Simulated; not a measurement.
Consider MnO2 (1T sheet).

The cell holds 3 atoms: 1 Mn and 2 O. Its edges and angles: a = 2.735 Å, b = 2.735 Å, c = 28.557 Å, α = 90.0°, β = 90.0°, γ = 120.0°. Vacuum lies along c.

```xyz
3
Lattice="0.0000 1.9338 1.9338 1.9338 -1.9338 0.0000 16.4876 16.4876 -16.4876" Properties=species:S:1:pos:R:3
Mn    5.3055    5.3055   -5.3055
O     7.1704    5.2366   -5.2366
O     5.3744    5.3744   -3.4406
```

The structure was relaxed with PBEsol. The structure was generated from a model, not taken from a measurement. The runs that relaxed it are not among those shown. The program's search for lower electronic states was switched off, so nothing shows that the state found is the lowest. PAW set soft_2, made with PBE.

A constrained-RPA run (non-magnetic PBEsol; Mn t2g, bands v2 to c1, 6×6×1 mesh, medium accuracy) builds 3 functions on bands 1.8 eV wide, with 3.0 electrons in the window. The bare on-site interaction is 17.3 eV and the bare J 0.59 eV.

Question: What U and J survive the screening?

On the Mn t2g shell, U = 4.04 eV (23 % of the bare value), U′ = 3.15 eV, J = 0.43 eV.

The parent state is non-magnetic and the interaction static (zero frequency); U depends on the window and the orbitals, so it belongs to this model alone.

The run (SCF and constrained RPA, PBEsol, MnO2, 3 atoms, k-mesh 9×9×1, cutoff 420 eV, screening k-mesh 6×6×1) took 26 s on 8 threads of Arm Neoverse V2, shared host.

[Paths, hosts, dates, memory and timing lines, banners, echoed tables and standing remarks are left out of the program output.]

[Logs are printed without paths, hosts, clocks, repeated set-up lines and the standing remarks that a program may print on its own settings, such as how far it seeks lower states.]

[Runs of the session that timed out or met a known fault of the program may be left out.]

[Hosts, paths, dates, database ids (printed as entryN), source tags and the programs' standing remarks are cut or masked in the printed files.]
